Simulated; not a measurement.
**1T-CrTe2 bilayer (AB) in a perpendicular field**

What dipole does a perpendicular field induce in the 1T-CrTe2 bilayer (AB)? A positive field points along +c.

Calculated with an electronic-structure code; plane-wave DFT, PBE+U-D3(BJ), built-in PAW.

In doubt: warnings of the run leave room for a lower electronic state, so energies may not be the lowest and differences between runs may mislead.

## (1) Starting point

The cell holds 6 atoms: 4 Te and 2 Cr. Its edges and angles: a = 3.690 Å, b = 3.690 Å, c = 50.211 Å, α = 90.0°, β = 90.0°, γ = 120.0°. Regions: layer 1: 1T-CrTe2, 3 atoms (2 Te and 1 Cr); layer 2: 1T-CrTe2, 3 atoms (2 Te and 1 Cr). Vacuum lies along c.

## (2) Relaxation

The starting cell is a guess, so the in-plane lattice and the atoms are relaxed first, with the slab cut off from its images along the normal.

input.yaml

```yaml
crystal:
  lattice:
    - [3.69, 0.0, 0.0]
    - [-1.845, 3.19563374, 0.0]
    - [0.0, 0.0, 50.2107539955]
  atoms:
    - { symbol: Te, position: [0.6666666667, 0.3333333333, 0.4042958606] }
    - { symbol: Cr, position: [0.0, 0.0, 0.4357171872], spin: 3.0 }
    - { symbol: Te, position: [0.3333333333, 0.6666666667, 0.4671385138] }
    - { symbol: Te, position: [0.0, 0.0, 0.5328614862] }
    - { symbol: Cr, position: [0.3333333333, 0.6666666667, 0.5642828128], spin: 3.0 }
    - { symbol: Te, position: [0.6666666667, 0.3333333333, 0.5957041394] }
  periodic: [true, true, false]
magnetization:
  spin_polarized: true
kpoints:
  mp_grid: { grid: [12, 12, 1] }
hamiltonian:
  xc: pbe
  dispersion: d3bj
  hubbard: { sites: [{ species: Cr, l: d, u_eff: 4.0 }] }
scf:
  occupations: { method: fermi_dirac, width: 0.05 }
  convergence: { dr2_threshold: 1.0e-09 }
relax:
  f_tol: 0.004
  max_steps: 90
  cell: {}
output:
  write_potential: true
  write_density: true
  volumetric_format: npy
```

Launch:

```sh
> dft run input.yaml --threads 4 --pin off --max-ram 12288MiB --backend cpu --events-out ev --progress --plain --runs-dir out
```

Numbers of over 12 decimals in the logs are rounded to 6 here.

The log of the run:

```text
Warning: relax.cell: scf.convergence.dr2_threshold = 1e-9 eV is looser than the 1.56013674862e-10 eV advised for a relaxation that steers and ends on the stress (1e-10 eV for each atom of the cell: 6, times the square of relax.cell.stress_2d_tol = 0.05 N/m over 19.6 Å (the atoms' height at the walk's start and 5 Å past either face), 2.550e-2 GPa, over a crystal's default 0.05). What an SCF threshold leaves in a stress goes as its square root, and in the free energy as the threshold itself, and one threshold admits the most on a small cell: [figures from the program's tests cut] Set scf.convergence.dr2_threshold to 1.56013674862e-10 eV or tighter. [rest of the remark cut]
Te: projections on atomic orbitals take those of the free atom [Kr] 4d10 5s2 5p4, of charge +0.00 (hamiltonian.pseudopotentials.projection_atoms); the dataset's partial waves leave at most 7.8e-6 of an orbital's norm unspanned inside its sphere
Cr: projections on atomic orbitals take those of the free atom [Ne] 3s2 3p6 3d5 4s1, of charge +0.00 (hamiltonian.pseudopotentials.projection_atoms); the dataset's partial waves leave at most 7.0e-7 of an orbital's norm unspanned inside its sphere
Engine: dft, aarch64-unknown-linux-gnu
Pseudopotentials: kind: paw
Pseudopotential: Te, paw, valence charge 16, recommended cutoff 420 eV (normal), Te.paw
Pseudopotential: Cr, paw, valence charge 14, recommended cutoff 420 eV (normal), Cr.paw
Functional definition: PBE
  parameter kappa = 0.804
  parameter beta = 0.066725
  exchange = pbe_x(kappa = kappa, mu = beta*pi^2/3)
  correlation = pbe_c(beta = beta)
Crystal: 6 atoms, lattice volume = 592.080 Å³
Basis set: ecut = 420 eV, 11591 PW (Γ), exchange–correlation on 50×50×720 points (8 copies of the dense FFT grid, shifted against one another)
Bands: 59, of which v1, the nominal top of the filled ones, is band 46 counted from 1 (45 counted from 0)
Symmetry: 12 space group operations
Space group: P-3m1 (ITA 164), of the structure as read, at distance tolerance 8.4e-5 Å
Magnetic group: BNS 164.85 (UNI 1315), of the structure as read, at distance tolerance 8.4e-5 Å
k-points: 19 of 144
Non-local potential: Te, projectors of the file, l = 0: 2, l = 1: 2, l = 2: 2, l = 3: 2
Non-local potential: Cr, projectors of the file, l = 0: 3, l = 1: 2, l = 2: 3, l = 3: 1
PAW form: soft (Blöchl's): semilocal exchange-correlation on the pseudo side does not see the compensation charge
PAW one-centre angular grid: Te, 590 points (default); XC on 64 Gauss nodes
PAW one-centre angular grid: Cr, 590 points (default); XC on 64 Gauss nodes
Initial density: superposition of atomic densities (neutral atoms: chi_scale 0, normalization atom)
Starting moments: Σ|m| = 6 μB on 2 of 6 sites
Initial wavefunctions: pseudopotential atomic-orbital guess
Functional: x = pbe(κ = 0.804, μ = 0.219515), c = pbe(β = 0.066725)
SCF iter   1: F=—  HF=-34674.348325 eV  |F-HF|=—  |Δ(HF+E_count)|=         —  Δρ=2.52e-2 (↑2.08e-2 ↓2.52e-2)  dr2=1.38e1  dr2_m=1.97e-1  M=4.732 μB ∫|m|=7.254 μB  β_m=1.00  ethr=3.10e-3  ⟨swp⟩=18.2  Hψ=14581  notcnv=0  defer=25
preconditioner: auto → none  [metal: Δε(μ)=0.047 eV  Ē_g=8.505 eV  σ=0.050 eV  W_gap=0.22  n_scr=60 (ndim 8)  ℏωp=9.2 eV  f_vac=0.726  D(μ)=3.84/eV (n_scr^D=16)  sad-step TF]
SCF iter   2: F=—  HF=-34673.438490 eV  |F-HF|=—  |Δ(HF+E_count)|=   9.10e-1  Δρ=1.96e-2 (↑1.96e-2 ↓1.04e-2)  dr2=1.91e0  dr2_m=1.09e0  M=5.567 μB ∫|m|=8.587 μB  β_m=1.00  ethr=3.10e-3  ⟨swp⟩=4.4  Hψ=5680  notcnv=0  defer=179
SCF iter   3: F=—  HF=-34673.433481 eV  |F-HF|=—  |Δ(HF+E_count)|=   5.01e-3  Δρ=4.28e-3 (↑4.28e-3 ↓3.18e-3)  dr2=3.39e-1  dr2_m=5.45e-3  M=5.414 μB ∫|m|=8.624 μB  β_m=0.30  ethr=2.08e-3  ⟨swp⟩=4.2  Hψ=4368  notcnv=0  defer=170
SCF iter   4: F=—  HF=-34673.625398 eV  |F-HF|=—  |Δ(HF+E_count)|=   1.92e-1  Δρ=2.34e-3 (↑2.34e-3 ↓1.96e-3)  dr2=1.10e-1  dr2_m=3.33e-3  M=5.509 μB ∫|m|=8.700 μB  β_m=1.00  ethr=3.69e-4  ⟨swp⟩=3.2  Hψ=3509  notcnv=0  defer=173
SCF iter   5: F=—  HF=-34673.779023 eV  |F-HF|=—  |Δ(HF+E_count)|=   1.54e-1  Δρ=1.66e-3 (↑1.66e-3 ↓1.53e-3)  dr2=6.25e-1  dr2_m=6.97e-4  M=5.545 μB ∫|m|=8.737 μB  β_m=1.00  ethr=1.19e-4  ⟨swp⟩=4.6  Hψ=4213  notcnv=0  defer=177
SCF iter   6: F=—  HF=-34673.799304 eV  |F-HF|=—  |Δ(HF+E_count)|=   2.03e-2  Δρ=4.01e-4 (↑4.01e-4 ↓3.00e-4)  dr2=1.28e-3  dr2_m=2.35e-4  M=5.556 μB ∫|m|=8.758 μB  β_m=0.30  ethr=1.19e-4  ⟨swp⟩=4.1  Hψ=3748  notcnv=0  defer=184
Mixer restart at iter 6: flushing history
spin-set hold released at iteration 6 (site moments contracting): the magnetisation degrees of freedom join the quasi-Newton model from the next iteration; the mixer history was flushed
SCF iter   7: F=—  HF=-34673.837204 eV  |F-HF|=—  |Δ(HF+E_count)|=   3.79e-2  Δρ=3.61e-4 (↑3.61e-4 ↓2.33e-4)  dr2=1.43e-3  dr2_m=2.69e-4  M=5.564 μB ∫|m|=8.758 μB  β_m=0.65  ethr=1.39e-6  ⟨swp⟩=3.6  Hψ=4813  notcnv=0  defer=180
SCF iter   8: F=—  HF=-34673.947487 eV  |F-HF|=—  |Δ(HF+E_count)|=   1.10e-1  Δρ=1.54e-3 (↑1.54e-3 ↓1.33e-3)  dr2=9.07e-1  dr2_m=5.74e-4  M=5.621 μB ∫|m|=8.749 μB  β_m=0.38  ethr=1.39e-6  ⟨swp⟩=5.1  Hψ=6063  notcnv=0  defer=178  recentre
SCF iter   9: F=—  HF=-34673.878933 eV  |F-HF|=—  |Δ(HF+E_count)|=   6.86e-2  Δρ=2.82e-4 (↑2.82e-4 ↓1.32e-4)  dr2=4.84e-3  dr2_m=1.28e-4  M=5.589 μB ∫|m|=8.749 μB  β_m=0.32  ethr=1.39e-6  ⟨swp⟩=4.6  Hψ=6170  notcnv=0  defer=181
SCF iter  10: F=—  HF=-34673.878677 eV  |F-HF|=—  |Δ(HF+E_count)|=   2.55e-4  Δρ=2.45e-4 (↑2.45e-4 ↓1.20e-4)  dr2=1.01e-3  dr2_m=5.88e-5  M=5.585 μB ∫|m|=8.737 μB  β_m=0.27  ethr=1.39e-6  ⟨swp⟩=3.0  Hψ=3363  notcnv=0  defer=182
SCF iter  11: F=—  HF=-34673.878631 eV  |F-HF|=—  |Δ(HF+E_count)|=   4.59e-5  Δρ=1.18e-4 (↑1.18e-4 ↓5.89e-5)  dr2=1.97e-5  dr2_m=3.69e-5  M=5.587 μB ∫|m|=8.739 μB  β_m=0.61  ethr=1.10e-6  ⟨swp⟩=2.5  Hψ=2810  notcnv=0  defer=182
SCF iter  12: F=—  HF=-34673.878857 eV  |F-HF|=—  |Δ(HF+E_count)|=   2.26e-4  Δρ=1.63e-4 (↑1.63e-4 ↓2.21e-5)  dr2=1.63e-4  dr2_m=4.39e-5  M=5.589 μB ∫|m|=8.717 μB  β_m=0.61  ethr=2.14e-8  ⟨swp⟩=4.0  Hψ=4924  notcnv=0  defer=182
SCF iter  13: F=—  HF=-34673.878863 eV  |F-HF|=—  |Δ(HF+E_count)|=   6.39e-6  Δρ=3.72e-5 (↑3.72e-5 ↓3.51e-5)  dr2=2.99e-6  dr2_m=6.83e-6  M=5.590 μB ∫|m|=8.711 μB  β_m=0.80  ethr=2.14e-8  ⟨swp⟩=3.0  Hψ=4445  notcnv=0  defer=182
SCF iter  14: F=—  HF=-34673.878873 eV  |F-HF|=—  |Δ(HF+E_count)|=   9.38e-6  Δρ=1.32e-5 (↑1.32e-5 ↓1.13e-5)  dr2=6.77e-6  dr2_m=3.51e-8  M=5.591 μB ∫|m|=8.706 μB  β_m=0.70  ethr=3.25e-9  ⟨swp⟩=3.2  Hψ=4668  notcnv=0  defer=182
[...]
SCF iter   3: F=—  HF=-34674.238124 eV  |F-HF|=—  |Δ(HF+E_count)|=   1.28e-2  Δρ=6.47e-4 (↑6.47e-4 ↓5.47e-4)  dr2=3.94e-2  dr2_m=1.03e-4  M=5.879 μB ∫|m|=9.613 μB  ethr=1.09e-6  ⟨swp⟩=2.0  Hψ=19520  notcnv=0
SCF iter   4: F=—  HF=-34674.233267 eV  |F-HF|=—  |Δ(HF+E_count)|=   4.86e-3  Δρ=6.51e-5 (↑5.03e-5 ↓6.51e-5)  dr2=5.23e-4  dr2_m=7.39e-6  M=5.885 μB ∫|m|=9.653 μB  ethr=1.09e-6  ⟨swp⟩=1.8  Hψ=11949  notcnv=0
SCF iter   5: F=—  HF=-34674.233271 eV  |F-HF|=—  |Δ(HF+E_count)|=   4.73e-6  Δρ=2.52e-5 (↑2.52e-5 ↓1.07e-5)  dr2=1.62e-5  dr2_m=3.39e-7  M=5.886 μB ∫|m|=9.662 μB  ethr=5.68e-7  ⟨swp⟩=1.1  Hψ=10573  notcnv=0
SCF iter   6: F=—  HF=-34674.233271 eV  |F-HF|=—  |Δ(HF+E_count)|=   7.53e-7  Δρ=6.09e-6 (↑6.09e-6 ↓2.49e-6)  dr2=5.01e-7  dr2_m=5.49e-8  M=5.886 μB ∫|m|=9.663 μB  ethr=1.76e-8  ⟨swp⟩=1.6  Hψ=10752  notcnv=0
SCF iter   7: F=—  HF=-34674.233270 eV  |F-HF|=—  |Δ(HF+E_count)|=   4.33e-8  Δρ=7.96e-7 (↑7.96e-7 ↓5.44e-7)  dr2=1.56e-8  dr2_m=1.69e-9  M=5.886 μB ∫|m|=9.664 μB  ethr=5.45e-10  ⟨swp⟩=2.2  Hψ=13230  notcnv=0
SCF iter   8: F=-34674.233270 eV  HF=-34674.233270 eV  |F-HF|=3.57e-10  |Δ(HF+E_count)|=   3.22e-9  Δρ=7.22e-8 (↑7.22e-8 ↓6.29e-8)  dr2=1.44e-10  dr2_m=1.06e-11  M=5.886 μB ∫|m|=9.664 μB  ethr=1.09e-12  ⟨swp⟩=3.0  Hψ=17619  notcnv=0
SCF iter   9: F=-34674.233270 eV  HF=-34674.233270 eV  |F-HF|=2.98e-10  |Δ(HF+E_count)|=  1.16e-10  Δρ=7.23e-8 (↑7.23e-8 ↓6.23e-8)  dr2=1.40e-10  dr2_m=1.05e-11  M=5.886 μB ∫|m|=9.664 μB  ethr=1.00e-12  ⟨swp⟩=1.5  Hψ=17407  notcnv=0
SCF 3 converged in 9 iterations: F = -34674.233270 eV  dr2 = 1.40e-10
SCF iter   1: F=—  HF=-34671.632257 eV  |F-HF|=—  |Δ(HF+E_count)|=         —  Δρ=2.45e-2 (↑2.45e-2 ↓2.76e-3)  dr2=3.53e0  dr2_m=8.43e-1  M=4.734 μB ∫|m|=8.538 μB  ethr=1.09e-6  ⟨swp⟩=1.1  Hψ=24744  notcnv=0
preconditioner: auto → none  [metal: Δε(μ)=0.035 eV  Ē_g=8.261 eV  σ=0.050 eV  W_gap=0.17  n_scr=62 (ndim 8)  ℏωp=9.3 eV  f_vac=0.711  D(μ)=3.20/eV (n_scr^D=14)]
SCF iter   2: F=—  HF=-34674.502513 eV  |F-HF|=—  |Δ(HF+E_count)|=         —  Δρ=6.05e-3 (↑6.05e-3 ↓3.11e-3)  dr2=4.30e0  dr2_m=2.53e-2  M=5.978 μB ∫|m|=9.826 μB  ethr=1.09e-6  ⟨swp⟩=2.0  Hψ=12813  notcnv=0
SCF iter   3: F=—  HF=-34674.240639 eV  |F-HF|=—  |Δ(HF+E_count)|=   2.62e-1  Δρ=7.28e-4 (↑7.28e-4 ↓4.59e-4)  dr2=1.14e-1  dr2_m=3.96e-4  M=5.880 μB ∫|m|=9.665 μB  ethr=1.09e-6  ⟨swp⟩=2.1  Hψ=8732  notcnv=0
SCF iter   4: F=—  HF=-34674.233408 eV  |F-HF|=—  |Δ(HF+E_count)|=   7.23e-3  Δρ=1.50e-4 (↑1.50e-4 ↓1.00e-4)  dr2=5.96e-4  dr2_m=7.75e-6  M=5.888 μB ∫|m|=9.675 μB  ethr=1.09e-6  ⟨swp⟩=2.0  Hψ=7632  notcnv=0
SCF iter   5: F=—  HF=-34674.233269 eV  |F-HF|=—  |Δ(HF+E_count)|=   1.39e-4  Δρ=2.38e-6 (↑2.38e-6 ↓2.00e-6)  dr2=1.30e-7  dr2_m=1.11e-8  M=5.886 μB ∫|m|=9.664 μB  ethr=6.47e-7  ⟨swp⟩=1.1  Hψ=4670  notcnv=0
SCF iter   6: F=—  HF=-34674.233270 eV  |F-HF|=—  |Δ(HF+E_count)|=   1.43e-6  Δρ=6.49e-7 (↑6.49e-7 ↓3.88e-7)  dr2=3.19e-9  dr2_m=9.17e-10  M=5.886 μB ∫|m|=9.664 μB  ethr=1.41e-10  ⟨swp⟩=1.1  Hψ=7987  notcnv=0
SCF iter   7: F=—  HF=-34674.233270 eV  |F-HF|=—  |Δ(HF+E_count)|=   2.61e-9  Δρ=2.12e-7 (↑2.12e-7 ↓1.30e-7)  dr2=4.81e-10  dr2_m=2.82e-11  M=5.886 μB ∫|m|=9.664 μB  ethr=1.09e-12  ⟨swp⟩=2.2  Hψ=7691  notcnv=0
SCF iter   8: F=-34674.233270 eV  HF=-34674.233270 eV  |F-HF|=1.16e-10  |Δ(HF+E_count)|=  2.26e-10  Δρ=3.69e-8 (↑3.69e-8 ↓2.43e-8)  dr2=7.01e-12  dr2_m=3.50e-12  M=5.886 μB ∫|m|=9.664 μB  ethr=1.00e-12  ⟨swp⟩=1.7  Hψ=5289  notcnv=0
SCF iter   9: F=-34674.233270 eV  HF=-34674.233270 eV  |F-HF|=2.33e-10  |Δ(HF+E_count)|=  1.60e-10  Δρ=3.63e-8 (↑3.63e-8 ↓2.44e-8)  dr2=6.91e-12  dr2_m=3.44e-12  M=5.886 μB ∫|m|=9.664 μB  ethr=1.00e-12  ⟨swp⟩=1.7  Hψ=5304  notcnv=0
SCF 4 converged in 9 iterations: F = -34674.233270 eV  dr2 = 6.91e-12
a single-point calculation of the run's input, under the relaxation's own `scf.mixing.negative_modes` where the relaxation goes by `scf.lower_state_search: light` itself or types `scf.max_iter`, was made at the relaxed geometry, from the atoms, in 49 SCF iterations in all. It converged -0.0 meV from the relaxation's final energy, with moments (-0.28, 3.58, -0.29, -0.29, 3.58, -0.28 Bohr magnetons, atom by atom), which does not count as lower, and the relaxation's result stands. No further magnetic order was relaxed to its end, and one can end lower (see `relax.adjacent_minimum`). Of at least 1 other set(s) of starting moments it isn't known whether they lead lower.
SCF converged after 7 iterations
Magnetization: 5.8864 μB (48.9432 up, 43.0568 down)
Absolute magnetization: 9.6719 μB (∫|ρ↑−ρ↓|, with the PAW one-centre terms)
Spin contamination: 1.3935 ħ² per cell (⟨S²⟩ above its minimum at these occupations)
Per-site moments (μB) at R_I (Å): [(-0.280176, 1.148510), (3.578065, 1.141377), (-0.287683, 1.141377), (-0.287683, 1.141377), (3.578065, 1.141377), (-0.280176, 1.148510)]
Free energy (F): -34674.233270 eV
Harris-Foulkes:  -34674.233270 eV  (|F-HF|=8.59e-10)
Internal energy: -34674.212436 eV  (E = F + TS)
E sigma→0 (E₀):  -34674.222853 eV
Entropy (-TS):   -0.020834 eV (-3.472 meV/atom)
Fermi energy:    -5.114373 eV
--- Per-component energies (eV) ---
  E_band       = -2866.725327
  E_kinetic    = 1405.859667
  E_local      = -552273.926554  (includes V_loc(G=0)·N_el)
  E_nonlocal   = -1071.072047
  E_hartree    = 275932.554760
  E_xc         = -772.877897
  E_vxc        = -767.739436  (∫ρ·V_xc dr)
  E_hubbard    = 3.444295  (on-site DFT+U / exact-exchange correction)
  E_vhub       = -12.649704  (the Hubbard potential's part of the band-sum identity)
  E_paw        = -21049.050662  (= ΣΔE_a)
  E_vpaw       = -2012.303170  (= ΣTr[D̂ρ^β])
  E_aug_tail   = -0.000036  (compensation charges beyond the density's cutoff)
  E_ewald      = 263153.435422
  E_disp       = -2.579384  (pairwise vdW)
  E_smearing   = -0.020834  (= −TS)
  E_closure    = 0.000000  (closes the sum)
  Σ components = -34674.233270   (vs F -34674.233270, Δ=0.00e0)
--- Forces (eV/Å), atoms counted from 1 ---
  atom   1  Te    -0.00000000    -0.00000000    -0.00109919
  atom   2  Cr     0.00000000     0.00000000     0.00068801
  atom   3  Te     0.00000000    -0.00000000     0.00033599
  atom   4  Te    -0.00000000     0.00000000    -0.00033599
  atom   5  Cr    -0.00000000    -0.00000000    -0.00068801
  atom   6  Te     0.00000000     0.00000000     0.00109919
  max |Σ_I F_I| component: 1.16e-18 eV/Å
--- 2D stress c σ (N/m, compression-positive) ---
        0.000825      -0.000000       0.000000
       -0.000000       0.000825       0.000000
        0.000000       0.000000       0.000000
  P = ½ c Tr σ = 0.0008 N/m
--- Band table (eV; the first three rows and the last of 38) ---
  k-point 0 ↑: bands = [... 42 lower, -7.3730, -7.3730, -7.0145, -5.6069, -3.3808, -3.3808, -3.2540, -3.2540, ... 9 higher]
  k-point 1 ↑: bands = [... 42 lower, -7.4073, -7.3386, -6.7544, -5.5547, -3.8767, -3.8309, -3.5248, -3.3766, ... 9 higher]
  k-point 2 ↑: bands = [... 42 lower, -7.4930, -7.3907, -6.4002, -5.6586, -4.9461, -4.8026, -3.9346, -3.9096, ... 9 higher]
  k-point 18 ↓: bands = [... 42 lower, -6.4904, -6.4685, -1.7394, -1.2947, -1.2947, -0.8764, -0.8687, -0.8687, ... 9 higher]
  the weakly bound empty levels are not read free of the cell's end (hubbard_term)
--- Relaxed structure (8 steps of the walk, 8 accepted, 1 SCFs on fresh bases) ---
  F+E_penalty+E_count = -34674.23327050 eV   max|allowed force component| = 1.099e-3 eV/Å   (the final SCF, on the basis selected at the relaxed cell)
  cell:  # Å, volume = 579.7322 Å³
    - [3.651321, 0.0, 0]
    - [-1.825661, 3.162137, 0]
    - [0, 0, 50.2107539955]
  atoms:
    - { symbol: Te, position: [0.666667, 0.333333, 0.395549] }
    - { symbol: Cr, position: [-8.028349216316786e-18, -2.2938140618047977e-18, 0.431772] }
    - { symbol: Te, position: [0.333333, 0.666667, 0.467467] }
    - { symbol: Te, position: [-6.675930824971259e-19, -1.9074088071346505e-19, 0.532533] }
    - { symbol: Cr, position: [0.333333, 0.666667, 0.568228] }
    - { symbol: Te, position: [0.666667, 0.333333, 0.604451] }
```

It took 22 min on 4 threads of Arm Neoverse V2, shared host; peak memory 5.9 GiB; 86 min of CPU time.

Step by step:

```csv
step,energy less that of the first step (eV),largest force component (eV/Å),volume (Å³)
1,0.0000,1.0763,592.08
2,-0.3129,0.2085,604.42
3,-0.3259,0.0867,603.49
4,-0.3337,0.0643,599.41
5,-0.3460,0.1348,587.13
6,-0.3543,0.0131,581.61
7,-0.3550,0.0158,579.11
8,-0.3550,0.0010,579.73
9*,-0.3544,0.0011,579.73
9*,-0.3544,0.0011,579.73
```

Relaxation steps marked * repeat the geometry before them on a plane-wave basis chosen anew for their cell, so energy and pressure can jump there.

```csv
cell as run,before,after,change
a (Å),3.690,3.651,-1.0 %
b (Å),3.690,3.651,-1.0 %
```

The atoms that moved most (Å, along periodic axes as changes of fractional coordinates times the final cell, across vacuum about the mean position):

```csv
atom,dx,dy,dz,length
Te6,0.000,0.000,0.439,0.439
Te1,0.000,0.000,-0.439,0.439
Cr5,0.000,0.000,0.198,0.198
Cr2,0.000,0.000,-0.198,0.198
Te4,0.000,0.000,-0.016,0.016
Te3,0.000,0.000,0.016,0.016
```

The relaxed structure:

```xyz
6
Lattice="3.6513 0.0000 0.0000 -1.8257 3.1621 0.0000 0.0000 0.0000 50.2108" Properties=species:S:1:pos:R:3
Te    1.8257    1.0540   19.8608
Cr    0.0000    0.0000   21.6796
Te    0.0000    2.1081   23.4718
Te    0.0000    0.0000   26.7389
Cr    0.0000    2.1081   28.5311
Te    1.8257    1.0540   30.3500
```

Numbers from this step:

- energy at zero smearing: -34674.2229 eV
- total moment: 5.886 μB
- site moments: -0.2802, 3.578, -0.2877, -0.2877, 3.578, -0.2802 μB

Site moment by atom:

| atom | site moment (μB) |
| --- | --- |
| Te1 | -0.28 |
| Cr2 | 3.58 |
| Te3 | -0.29 |
| Te4 | -0.29 |
| Cr5 | 3.58 |
| Te6 | -0.28 |

The lattice constant a goes from 3.690 to 3.651 Å.

[end of part 1 of 4]

[Logs are printed without paths, hosts, clocks, repeated set-up lines and the standing remarks that a program may print on its own settings, such as how far it seeks lower states.]

[Hosts, paths, dates, database ids (printed as entryN), source tags and the programs' standing remarks are cut or masked in the printed files.]

[Maps of the electrostatic potential energy from the program leave out the sawtooth potential of an applied field or a dipole correction, so their vacuum need not be flat; planar profiles and work functions include it.]
